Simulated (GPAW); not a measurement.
# Calculated records

```json
{"subject": "Near-edge structure at the P K edge of zinc-blende (GaP)₁₋ₓ(InP)ₓ at x = 0.125", "lattice_ang": [[0.0, 5.5033, 5.5033], [5.5033, 0.0, 5.5033], [5.5033, 5.5033, 0.0]], "atoms": [["Ga", 0.0006, 0.9988, 0.9987], ["P", 0.1244, 0.1245, 0.1242], ["Ga", 0.9984, 0.9998, 0.4992], ["P", 0.1235, 0.1252, 0.6239], ["Ga", 0.999, 0.4993, 0.9973], ["P", 0.1089, 0.6287, 0.1286], ["Ga", 0.9993, 0.5001, 0.499], ["P", 0.1257, 0.6247, 0.6228], ["Ga", 0.4993, 0.9987, 0.9992], ["P", 0.6299, 0.1101, 0.1274], ["Ga", 0.4983, 0.9998, 0.4977], ["P", 0.6234, 0.123, 0.6243], ["In", 0.4981, 0.4995, 0.9992], ["P", 0.6288, 0.6283, 0.1291], ["Ga", 0.5008, 0.4975, 0.4996], ["P", 0.6291, 0.6293, 0.6098]], "method": "X-ray absorption from dipole matrix elements to empty bands, plane-wave PAW PBE (and 2 further levels or steps)", "program": "GPAW 26.7.0", "settings_of_one_run": "absorber element P, edge K, core hole XCH, cutoff 400 eV, 3×3×3 k-mesh, smearing width 0.04 eV, charge keyword -1 e, hole distance 7.783 Å, k mesh spectrum 4×4×4, empty bands 171, core width tabulated 0.53 eV", "cost": "6 runs, 9.2 min in all on 4 MPI ranks of INTEL XEON PLATINUM 8581C at 2.10GHz (Emerald Rapids), shared host (the runs of this entry)", "results": {"absorber_and_edge": "P K, atom 2 of the ground-state input (counted from 1)", "surroundings": "4 Ga at 2.38 Å (tetrahedral)", "highest_intensity_below_16_ev": "3.8 eV above the zero, height 2.32", "photon_energy_of_the_zero_with_the_added_terms": "2139.9 eV (raw 2155.9 eV; uncertain by a few eV)"}}
```

[Logs are printed without paths, hosts, clocks, repeated set-up lines and the standing remarks that a program may print on its own settings, such as how far it seeks lower states.]

[Hosts, paths, dates, database ids (printed as entryN), source tags and the programs' standing remarks are cut or masked in the printed files.]

[Lists of maxima count a maximum above −3 eV only where it reaches 4 % of the highest in the window and stands out from its surroundings by 2 % of it (1.5 % where it reaches 55 %); shoulders and weaker maxima are passed over, and of the rest the first, up to two pre-edge ones and the few strongest are named.]
